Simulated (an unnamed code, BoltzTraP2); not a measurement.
## Carriers in LiLuSe2 (invented, CuAu-ordered zincblende type)

Wanted: the gap, valleys, effective masses and constant-relaxation-time transport of LiLuSe2 (invented, CuAu-ordered zincblende type).

Method: DFT PBE, scalar-relativistic, plane waves, PAW, in the unnamed code.

### Step 1. The starting structure

Symmetry: P-4m2, No. 115, tetragonal system. The conventional cell has a = 4.569 Å, b = 4.569 Å, c = 6.461 Å, α = 90.00°, β = 90.00°, γ = 90.00°. Nearest to Li lie 4 Se at 2.80 Å. Nearest to Lu lie 4 Se at 2.80 Å. Nearest to Se lie 2 Li at 2.80 Å and 2 Lu at 2.80 Å. Farther neighbours and most contacts between anions are not listed.

### Step 2. A first look on a coarse mesh

A cheap first run: it tells metal from semiconductor and sets the mesh and the occupations of what follows.

input.yaml

```yaml
crystal:
  lattice:
    - [4.56879, 0.0, 0.0]
    - [0.0, 4.56879, 0.0]
    - [0.0, 0.0, 6.46124]
  atoms:
    - { symbol: Li, position: [0.0, 0.0, 0.0] }
    - { symbol: Lu, position: [0.5, 0.5, 0.5] }
    - { symbol: Se, position: [0.0, 0.5, 0.25] }
    - { symbol: Se, position: [0.5, 0.0, 0.75] }
kpoints:
  mp_grid: { grid: [4, 4, 4] }
hamiltonian:
  xc: pbe
scf:
  occupations: { method: gaussian, width: 0.1 }
output:
  forces: true
  stress: true
  eigenvalues: true
```

Started as:

```
> dft run input.yaml --threads 2 --pin off --max-ram 5120MiB --backend cpu --events-out ev --progress --plain --runs-dir out
```

Numbers of over 12 decimals in the logs are rounded to 6 here.

The log of the run:

```text
Engine: dft, aarch64-unknown-linux-gnu
Pseudopotentials: kind: paw
Pseudopotential: Li, paw, valence charge 3, recommended cutoff 420 eV (normal), Li.paw
Pseudopotential: Lu, paw, valence charge 25, recommended cutoff 420 eV (normal), Lu.paw
Pseudopotential: Se, paw, valence charge 16, recommended cutoff 420 eV (normal), Se.paw
Functional definition: PBE
  parameter kappa = 0.804
  parameter beta = 0.066725
  exchange = pbe_x(kappa = kappa, mu = beta*pi^2/3)
  correlation = pbe_c(beta = beta)
Crystal: 4 atoms, lattice volume = 134.871 Å³
Basis set: ecut = 420 eV, 2661 PW (Γ), exchange–correlation on 64×64×90 points (8 copies of the dense FFT grid, shifted against one another)
Bands: 36, of which v1, the nominal top of the filled ones, is band 30 counted from 1 (29 counted from 0)
Symmetry: 8 space group operations
Space group: P-4m2 (ITA 115), of the structure as read, at distance tolerance 5.1e-5 Å
k-points: 18 of 64 (time reversal used)
Non-local potential: Li, projectors of the file, l = 0: 3, l = 1: 2, l = 2: 1
Non-local potential: Lu, projectors of the file, l = 0: 3, l = 1: 2, l = 2: 2, l = 3: 3
Non-local potential: Se, projectors of the file, l = 0: 2, l = 1: 2, l = 2: 3, l = 3: 1
PAW form: soft (Blöchl's): semilocal exchange-correlation on the pseudo side does not see the compensation charge
PAW one-centre angular grid: Li, 110 points (default); XC on 64 Gauss nodes
PAW one-centre angular grid: Lu, 590 points (default); XC on 64 Gauss nodes
PAW one-centre angular grid: Se, 590 points (default); XC on 64 Gauss nodes
Initial density: superposition of atomic densities (neutral atoms: chi_scale 0, normalization atom), corrected by the library's trained network
Initial wavefunctions: pseudopotential atomic-orbital guess
Functional: x = pbe(κ = 0.804, μ = 0.219515), c = pbe(β = 0.066725)
SCF iter   1: F=—  HF=-25880.836517 eV  |F-HF|=—  |Δ(HF+E_count)|=         —  Δρ=1.13e-3  dr2=3.09e-3  ethr=1.77e-3  ⟨swp⟩=5.9  Hψ=2683  notcnv=0
preconditioner: auto → Resta (q_TF=auto, 2.384 Å⁻¹)  ε∞=5.5  [insulator: Δε(μ)=2.621 eV  Ē_g=8.282 eV  σ=0.100 eV  W_gap=1.00  n_scr=36 (ndim 8)  ℏωp=17.5 eV  f_vac=0.241  D(μ)=0.00/eV (n_scr^D=0)  ε∞_Penn≈5.5]
SCF iter   2: F=—  HF=-25880.834174 eV  |F-HF|=—  |Δ(HF+E_count)|=   2.34e-3  Δρ=6.79e-4  dr2=9.16e-4  ethr=5.16e-6  ⟨swp⟩=2.9  Hψ=1494  notcnv=0
SCF iter   3: F=—  HF=-25880.834052 eV  |F-HF|=—  |Δ(HF+E_count)|=   1.22e-4  Δρ=4.44e-4  dr2=2.87e-4  ethr=1.53e-6  ⟨swp⟩=2.1  Hψ=1161  notcnv=0
SCF iter   4: F=—  HF=-25880.834105 eV  |F-HF|=—  |Δ(HF+E_count)|=   5.33e-5  Δρ=2.03e-4  dr2=6.71e-5  ethr=4.79e-7  ⟨swp⟩=2.0  Hψ=921  notcnv=0
SCF iter   5: F=—  HF=-25880.834117 eV  |F-HF|=—  |Δ(HF+E_count)|=   1.16e-5  Δρ=5.92e-5  dr2=7.92e-6  ethr=1.12e-7  ⟨swp⟩=2.0  Hψ=1093  notcnv=0
SCF iter   6: F=—  HF=-25880.834124 eV  |F-HF|=—  |Δ(HF+E_count)|=   7.20e-6  Δρ=2.23e-5  dr2=1.02e-6  ethr=1.32e-8  ⟨swp⟩=2.4  Hψ=1078  notcnv=0
SCF iter   7: F=—  HF=-25880.834125 eV  |F-HF|=—  |Δ(HF+E_count)|=   8.99e-7  Δρ=9.45e-6  dr2=1.61e-7  ethr=1.70e-9  ⟨swp⟩=2.1  Hψ=1144  notcnv=0
SCF iter   8: F=-25880.834125 eV  HF=-25880.834125 eV  |F-HF|=1.07e-8  |Δ(HF+E_count)|=   3.05e-7  Δρ=3.08e-6  dr2=1.49e-8  ethr=1.67e-10  ⟨swp⟩=11.3  Hψ=4081  notcnv=0
SCF 1 converged in 8 iterations: F = -25880.834125 eV  dr2 = 1.49e-8
  greatest PAW one-centre occupation: 1.000 electrons in one spin orbital (limit 2), on the Se atom at site 3 (counted from 0), in its partial waves of l = 2
SCF converged after 8 iterations
Free energy (F): -25880.834125 eV
Harris-Foulkes:  -25880.834125 eV  (|F-HF|=1.07e-8)
Internal energy: -25880.834125 eV  (E = F + TS)
E sigma→0 (E₀):  -25880.834125 eV
Fermi energy:    4.787936 eV
--- Per-component energies (eV) ---
  E_band       = -1171.244038
  E_kinetic    = 670.370797
  E_local      = -14938.473022  (includes V_loc(G=0)·N_el)
  E_nonlocal   = -649.000297
  E_hartree    = 6715.530871
  E_xc         = -435.309441
  E_vxc        = -465.594597  (∫ρ·V_xc dr)
  E_paw        = -11216.758166  (= ΣΔE_a)
  E_vpaw       = 780.397308  (= ΣTr[D̂ρ^β])
  E_aug_tail   = -0.001072  (compensation charges beyond the density's cutoff)
  E_ewald      = -6027.193795
  E_smearing   = -0.000000  (= −TS)
  E_closure    = -0.000000  (closes the sum)
  Σ components = -25880.834125   (vs F -25880.834125, Δ=0.00e0)
--- Forces (eV/Å), atoms counted from 1 ---
  atom   1  Li    -0.00000000     0.00000000     0.00000000
  atom   2  Lu    -0.00000000     0.00000000     0.00000000
  atom   3  Se    -0.00000000     0.00000000     0.43296570
  atom   4  Se     0.00000000     0.00000000    -0.43296570
  max |Σ_I F_I| component: 2.19e-17 eV/Å
--- Stress (GPa, compression-positive) ---
       -4.510742       0.000000      -0.000000
        0.000000      -4.510742       0.000000
       -0.000000       0.000000      -4.327792
  P = ⅓ Tr σ = -4.4498 GPa (-44.498 kbar)
--- Band table (eV; the first three rows and the last of 18) ---
  k-point 0: bands = [... 26 lower, 2.5587, 2.9251, 3.3596, 3.3596, 6.0988, 7.0209, 7.1665, 7.7107, ... 2 higher]
  k-point 1: bands = [... 26 lower, 2.5161, 2.5995, 3.4192, 3.4192, 6.4276, 7.3625, 7.4607, 7.7162, ... 2 higher]
  k-point 2: bands = [... 26 lower, 2.4782, 2.4782, 3.4744, 3.4744, 6.6677, 7.7218, 7.8845, 8.1126, ... 2 higher]
  k-point 17: bands = [... 26 lower, 2.2930, 2.7212, 2.8623, 2.8623, 6.6770, 6.6770, 7.7855, 7.9094, ... 2 higher]
```

It took 3.6 s on 2 threads of Arm Neoverse V2, shared host; peak memory 0.38 GiB.

A gap read on the k-mesh alone can miss the band edges.

This step gave:

| Item | Value |
| --- | --- |
| free energy | -25880.8341 eV |
| pressure | -4.450 GPa |
| energy per atom | -6470.2085 eV |
| volume per atom | 33.72 Å³ |
| VBM k | 0, 0, -0.5 |
| CBM k | 0, 0, 0 |
| gap on the ground-state mesh | 2.624 eV |
| direct gap on the ground-state mesh | 2.739 eV |

Force by atom:

```tsv
atom	x (eV/Å)	y (eV/Å)	z (eV/Å)	size
Li1	0.000	0.000	0.000	0.000
Lu2	0.000	0.000	0.000	0.000
Se3	0.000	0.000	0.433	0.433
Se4	0.000	0.000	-0.433	0.433
```

The cell starts stretched (-4.4 GPa), and the mesh shows a gap of 2.62 eV.

### Step 3. Relaxing the structure

Gaps and masses hang on the geometry, which is therefore relaxed at this level first.

input.yaml, the sections that differ from step 2:

```yaml
kpoints:
  mp_grid: { grid: [6, 6, 4] }
scf:
  occupations: { method: gaussian, width: 0.02 }
relax:
  adjacent_minimum: "off"
  f_tol: 0.005
  max_steps: 80
  cell: { stress_tol: 0.05 }
# crystal, hamiltonian, output: as in step 2
```

The log of the run:

```text
[...]
Crystal: 4 atoms, lattice volume = 134.871 Å³
Basis set: ecut = 420 eV, 2661 PW (Γ), exchange–correlation on 64×64×90 points (8 copies of the dense FFT grid, shifted against one another)
Bands: 36, of which v1, the nominal top of the filled ones, is band 30 counted from 1 (29 counted from 0)
Symmetry: 8 space group operations
[...]
k-points: 30 of 144 (time reversal used)
[...]
SCF iter   1: F=—  HF=-25880.838227 eV  |F-HF|=—  |Δ(HF+E_count)|=         —  Δρ=1.13e-3  dr2=3.16e-3  ethr=1.77e-3  ⟨swp⟩=6.8  Hψ=4773  notcnv=0
[...]
SCF iter   8: F=-25880.836206 eV  HF=-25880.836206 eV  |F-HF|=3.26e-9  |Δ(HF+E_count)|=   2.60e-7  Δρ=2.62e-6  dr2=1.08e-8  ethr=1.67e-10  ⟨swp⟩=11.0  Hψ=6200  notcnv=0
SCF 1 converged in 8 iterations: F = -25880.836206 eV  dr2 = 1.08e-8
[...]
relax step   1: F+E_penalty+E_count = -25880.83620588 eV  Δ(F+E_penalty+E_count) = +0.000e0 eV  max|allowed force component| = 4.327e-1 eV/Å  Δτ_max = 0.0000 Å  P = -4.455 GPa  Ω = 134.871 Å³  (8 SCF iters, dr2 threshold 1.00e-7 eV, accepted)
Crystal: 4 atoms, lattice volume = 116.602 Å³
Basis set: ecut = 420 eV, 2277 PW (Γ), exchange–correlation on 64×64×90 points (8 copies of the dense FFT grid, shifted against one another)
[...]
iter 1 solved again at ethr=7.45e-4 eV; its pass at ethr=3.10e-3 eV (dr2=4.47e-1 eV) is discarded
[...]
SCF iter   9: F=-25881.020920 eV  HF=-25881.020920 eV  |F-HF|=1.78e-7  |Δ(HF+E_count)|=   2.77e-6  Δρ=1.31e-5  dr2=1.76e-7  ethr=6.67e-10  ⟨swp⟩=13.5  Hψ=7234  notcnv=0
SCF 2 converged in 9 iterations: F = -25881.020920 eV  dr2 = 1.76e-7
relax step   2: F+E_penalty+E_count = -25881.02091969 eV  Δ(F+E_penalty+E_count) = -1.847e-1 eV  max|allowed force component| = 8.856e-1 eV/Å  Δτ_max = 0.0855 Å  P = +1.601 GPa  Ω = 116.602 Å³  energy of the carried Pulay correction = +1.895e-3 eV  (9 SCF iters, dr2 threshold 4.00e-7 eV, accepted)
Crystal: 4 atoms, lattice volume = 112.329 Å³
Basis set: ecut = 420 eV, 2173 PW (Γ), exchange–correlation on 64×64×90 points (8 copies of the dense FFT grid, shifted against one another)
[...]
SCF iter   9: F=-25881.124318 eV  HF=-25881.124318 eV  |F-HF|=4.76e-8  |Δ(HF+E_count)|=   3.60e-7  Δρ=8.92e-6  dr2=9.14e-8  ethr=6.67e-10  ⟨swp⟩=11.0  Hψ=6046  notcnv=0
SCF 3 converged in 9 iterations: F = -25881.124318 eV  dr2 = 9.14e-8
relax step   3: F+E_penalty+E_count = -25881.12431808 eV  Δ(F+E_penalty+E_count) = -1.034e-1 eV  max|allowed force component| = 2.305e-1 eV/Å  Δτ_max = 0.1946 Å  P = +0.103 GPa  Ω = 112.329 Å³  energy of the carried Pulay correction = +2.378e-3 eV  (9 SCF iters, dr2 threshold 4.00e-7 eV, accepted)
[...]
relax step   4: F+E_penalty+E_count = -25881.13534660 eV  Δ(F+E_penalty+E_count) = -1.103e-2 eV  max|allowed force component| = 6.854e-3 eV/Å  Δτ_max = 0.0510 Å  P = -0.145 GPa  Ω = 114.946 Å³  energy of the carried Pulay correction = +2.080e-3 eV  (7 SCF iters, dr2 threshold 4.00e-7 eV, accepted)
[...]
relax step   5: F+E_penalty+E_count = -25881.13591941 eV  Δ(F+E_penalty+E_count) = -5.728e-4 eV  max|allowed force component| = 8.139e-3 eV/Å  Δτ_max = 0.0052 Å  P = +0.017 GPa  Ω = 114.303 Å³  energy of the carried Pulay correction = +2.153e-3 eV  (6 SCF iters, dr2 threshold 1.20e-7 eV, accepted)
[...]
relax step   6: F+E_penalty+E_count = -25881.13609205 eV  Δ(F+E_penalty+E_count) = -1.726e-4 eV  max|allowed force component| = 2.074e-3 eV/Å  Δτ_max = 0.0020 Å  P = +0.005 GPa  Ω = 114.248 Å³  energy of the carried Pulay correction = +2.159e-3 eV  (7 SCF iters, dr2 threshold 4.14e-9 eV, accepted)
[...]
relax step   7: F+E_penalty+E_count = -25881.13617866 eV  Δ(F+E_penalty+E_count) = -8.661e-5 eV  max|allowed force component| = 1.691e-4 eV/Å  Δτ_max = 0.0018 Å  P = +0.001 GPa  Ω = 114.182 Å³  energy of the carried Pulay correction = +2.167e-3 eV  (10 SCF iters, accepted)
Basis set: ecut = 420 eV, 2229 PW (Γ), exchange–correlation on 60×60×90 points (8 copies of the dense FFT grid, shifted against one another)
[...]
SCF iter   7: F=-25881.134589 eV  HF=-25881.134589 eV  |F-HF|=0.00e0  |Δ(HF+E_count)|=  2.84e-10  Δρ=1.86e-7  dr2=1.62e-11  ethr=1.00e-12  ⟨swp⟩=5.2  Hψ=6447  notcnv=0
SCF 8 converged in 7 iterations: F = -25881.134589 eV  dr2 = 1.62e-11
relax step   8: F+E_penalty+E_count = -25881.13458911 eV  Δ(F+E_penalty+E_count) = +1.590e-3 eV  max|allowed force component| = 5.918e-4 eV/Å  Δτ_max = 0.0000 Å  P = -0.008 GPa  Ω = 114.182 Å³  stress off target by 9.40e-3 GPa  SCF on the basis re-selected at this cell (its energy is not comparable with the rows above)  (7 SCF iters)
basis re-selected at this cell: Δ(F+E_penalty+E_count) = +1.590e-3 eV, ΔP = -0.009 GPa vs the last step (what re-selecting the basis moved, of the pressure what is left beyond the Pulay correction that the steps carried, after the strain that the cell walked since its last selection, with what the two solves' SCF thresholds leave and, on support functions, any second-order correction that the steps lacked; it is no measure of the basis error at this ecutwfc). The dense FFT grid was sized anew with the basis: this SCF ran on 30×30×45 points, the steps before it on 32×32×45, so part of this shift can come from that change (see relax.cell in the input reference). [rest of the remark cut]
SCF converged after 7 iterations
Free energy (F): -25881.134589 eV
[...]
Internal energy: -25881.134589 eV  (E = F + TS)
E sigma→0 (E₀):  -25881.134589 eV
Fermi energy:    6.426903 eV
[...]
--- Forces (eV/Å), atoms counted from 1 ---
  atom   1  Li    -0.00000000     0.00000000     0.00000000
  atom   2  Lu    -0.00000000     0.00000000     0.00000000
  atom   3  Se     0.00000000    -0.00000000    -0.00059176
  atom   4  Se     0.00000000    -0.00000000     0.00059176
  max |Σ_I F_I| component: 1.93e-16 eV/Å
--- Stress (GPa, compression-positive) ---
       -0.006693       0.000000      -0.000000
        0.000000      -0.006693       0.000000
       -0.000000       0.000000      -0.009405
  P = ⅓ Tr σ = -0.0076 GPa (-0.076 kbar)
--- Band table (eV; the first three rows and the last of 30) ---
  k-point 0: bands = [... 26 lower, 3.9873, 4.3814, 4.7101, 4.7101, 8.0817, 8.3823, 8.8563, 9.5313, ... 2 higher]
  k-point 1: bands = [... 26 lower, 3.8877, 3.9828, 4.8416, 4.8416, 8.2063, 9.1147, 9.2167, 9.5418, ... 2 higher]
  k-point 2: bands = [... 26 lower, 3.8096, 3.8096, 4.9526, 4.9526, 8.4182, 9.5523, 9.6612, 10.0313, ... 2 higher]
  k-point 29: bands = [... 26 lower, 3.6042, 3.9255, 4.2190, 4.2190, 8.2773, 8.2773, 9.7074, 9.7392, ... 2 higher]
--- Relaxed structure (7 steps of the walk, 7 accepted, 1 SCFs on fresh bases) ---
  F+E_penalty+E_count = -25881.13458911 eV   max|allowed force component| = 5.918e-4 eV/Å   (the final SCF, on the basis selected at the relaxed cell)
  cell:  # Å, volume = 114.1819 Å³
    - [4.354818, 0.0, 0]
    - [0.0, 4.354818, 0.0]
    - [0, 0.0, 6.020841]
  atoms:
    - { symbol: Li, position: [0, 0.0, -4.698426436658308e-19] }
    - { symbol: Lu, position: [0.500000, 0.500000, 0.500000] }
    - { symbol: Se, position: [0, 0.500000, 0.239618] }
    - { symbol: Se, position: [0.500000, 0.0, 0.760382] }
```

Elapsed: 64 s, on 2 threads; peak memory 0.45 GiB.

Relaxation path:

```tsv
step	energy less that of the first step (eV)	largest force component (eV/Å)	pressure (GPa)	volume (Å³)
1	0.0000	0.4327	-4.46	134.87
2	-0.1847	0.8856	1.60	116.60
3	-0.2881	0.2305	0.10	112.33
4	-0.2991	0.0069	-0.14	114.95
5	-0.2997	0.0081	0.02	114.30
6	-0.2999	0.0021	0.01	114.25
7	-0.3000	0.0002	0.00	114.18
8*	-0.2984	0.0006	-0.01	114.18
```

Relaxation steps marked * repeat the geometry before them on a plane-wave basis chosen anew for their cell, so energy and pressure can jump there.

Forces are held to the 8 operations that the run works with; a distortion that breaks them can't arise in this run.

```tsv
conventional cell, symmetrised	before	after	change
a (Å)	4.569	4.355	-4.7 %
b (Å)	4.569	4.355	-4.7 %
c (Å)	6.461	6.021	-6.8 %
volume (Å³/atom)	33.72	28.55	-15.3 %
```

The atoms that moved most (Å, as changes of fractional coordinates times the final cell):

```tsv
atom	dx	dy	dz	length
Se4	0.000	0.000	0.063	0.063
Se3	0.000	0.000	-0.063	0.063
```

The relaxed structure:

```xyz
4
Lattice="4.3548 0.0000 0.0000 0.0000 4.3548 0.0000 0.0000 0.0000 6.0208" Properties=species:S:1:pos:R:3 pbc="T T T"
Li    0.0000    0.0000    0.0000
Lu    2.1774    2.1774    3.0104
Se    0.0000    2.1774    1.4427
Se    2.1774    0.0000    4.5781
```

Numbers from this step:

```
free energy                         : -25881.1346 eV
pressure                            : -0.007597 GPa
energy per atom                     : -6470.2836 eV
volume per atom                     : 28.55 Å³
CBM k                               : -0.5, -0.5, 0
gap on the ground-state mesh        : 2.949 eV
direct gap on the ground-state mesh : 3.365 eV
```

The relaxation ends with a largest force component of 5.9e-4 eV/Å and a pressure of -0.01 GPa.

### Step 4. Relaxing the structure

This relaxation starts from the cell in which the run before ended, with a plane-wave basis chosen for that cell.

input.yaml, the sections that differ from step 3:

```yaml
crystal:
  lattice:
    - [4.3548180524, 0.0, 0.0]
    - [0.0, 4.3548180524, 0.0]
    - [0.0, 0.0, 6.0208411233]
  atoms:
    - { symbol: Li, position: [0.0, 0.0, 0.0] }
    - { symbol: Lu, position: [0.5, 0.5, 0.5] }
    - { symbol: Se, position: [0.0, 0.5, 0.2396181937] }
    - { symbol: Se, position: [0.5, 0.0, 0.7603818063] }
# kpoints, hamiltonian, scf, output, relax: as in step 3
```

The log of the run:

```text
[...]
Crystal: 4 atoms, lattice volume = 114.182 Å³
Basis set: ecut = 420 eV, 2229 PW (Γ), exchange–correlation on 60×60×90 points (8 copies of the dense FFT grid, shifted against one another)
Bands: 36, of which v1, the nominal top of the filled ones, is band 30 counted from 1 (29 counted from 0)
Symmetry: 8 space group operations
[...]
k-points: 30 of 144 (time reversal used)
[...]
--- Relaxed structure (1 steps of the walk, 1 accepted, 1 SCFs on fresh bases) ---
[...]
cell:  # Å, volume = 114.1819 Å³
    - [4.3548180524, 0.0, 0.0]
    - [0.0, 4.3548180524, 0.0]
    - [0.0, 0.0, 6.0208411233]
  atoms:
    - { symbol: Li, position: [0.0, 0.0, 0.0] }
    - { symbol: Lu, position: [0.500000, 0.500000, 0.500000] }
    - { symbol: Se, position: [0.0, 0.500000, 0.239618] }
    - { symbol: Se, position: [0.500000, 0.0, 0.760382] }
[key lines of the parts left out:]
SCF converged after 7 iterations
Free energy (F): -25881.134589 eV
Fermi energy:    6.426904 eV
P = ⅓ Tr σ = -0.0076 GPa (-0.076 kbar)
```

Elapsed: 13 s, on 2 threads; peak memory 0.42 GiB.

Little changed from the start: no atom moved by 0.005 Å and no cell edge by 0.1 %.

This step gave:

```yaml
pressure: -0.007596 GPa
```

### Step 5. Tight relaxation

The runs that follow take small differences, which need a base closer to rest than an ordinary relaxation gives.

input.yaml, as its differences from that of step 4:

```diff
@@ -15,3 +15,3 @@
 scf:
-  occupations: { method: gaussian, width: 0.02 }
+  occupations: { method: fixed }
 output:
@@ -22,4 +22,4 @@
   adjacent_minimum: "off"
-  f_tol: 0.005
-  max_steps: 80
-  cell: { stress_tol: 0.05 }
+  f_tol: 0.001
+  max_steps: 60
+  cell: { stress_tol: 0.01 }
```

The log of the run:

```text
[...]
Crystal: 4 atoms, lattice volume = 114.182 Å³
Basis set: ecut = 420 eV, 2229 PW (Γ), exchange–correlation on 60×60×90 points (8 copies of the dense FFT grid, shifted against one another)
Bands: 36, of which v1, the nominal top of the filled ones, is band 30 counted from 1 (29 counted from 0)
Symmetry: 8 space group operations
[...]
k-points: 30 of 144 (time reversal used)
[...]
--- Relaxed structure (1 steps of the walk, 1 accepted, 1 SCFs on fresh bases) ---
[...]
cell:  # Å, volume = 114.1819 Å³
    - [4.3548180524, 0.0, 0.0]
    - [0.0, 4.3548180524, 0.0]
    - [0.0, 0.0, 6.0208411233]
  atoms:
    - { symbol: Li, position: [0.0, 0.0, 0.0] }
    - { symbol: Lu, position: [0.500000, 0.500000, 0.500000] }
    - { symbol: Se, position: [0.0, 0.500000, 0.239618] }
    - { symbol: Se, position: [0.500000, 0.0, 0.760382] }
[key lines of the parts left out:]
SCF converged after 8 iterations
Free energy (F): -25881.134589 eV
Fermi energy:    4.952617 eV
P = ⅓ Tr σ = -0.0076 GPa (-0.076 kbar)
```

Elapsed: 14 s, on 2 threads; peak memory 0.42 GiB.

Little changed from the start: no atom moved by 0.005 Å and no cell edge by 0.1 %.

[end of part 1 of 3]

[Launcher and loader lines and one remark on files are left out of these logs.]

[Logs are printed without paths, hosts, clocks, repeated set-up lines and the standing remarks that a program may print on its own settings, such as how far it seeks lower states.]

[Hosts, paths, dates, database ids (printed as entryN), source tags and the programs' standing remarks are cut or masked in the printed files.]
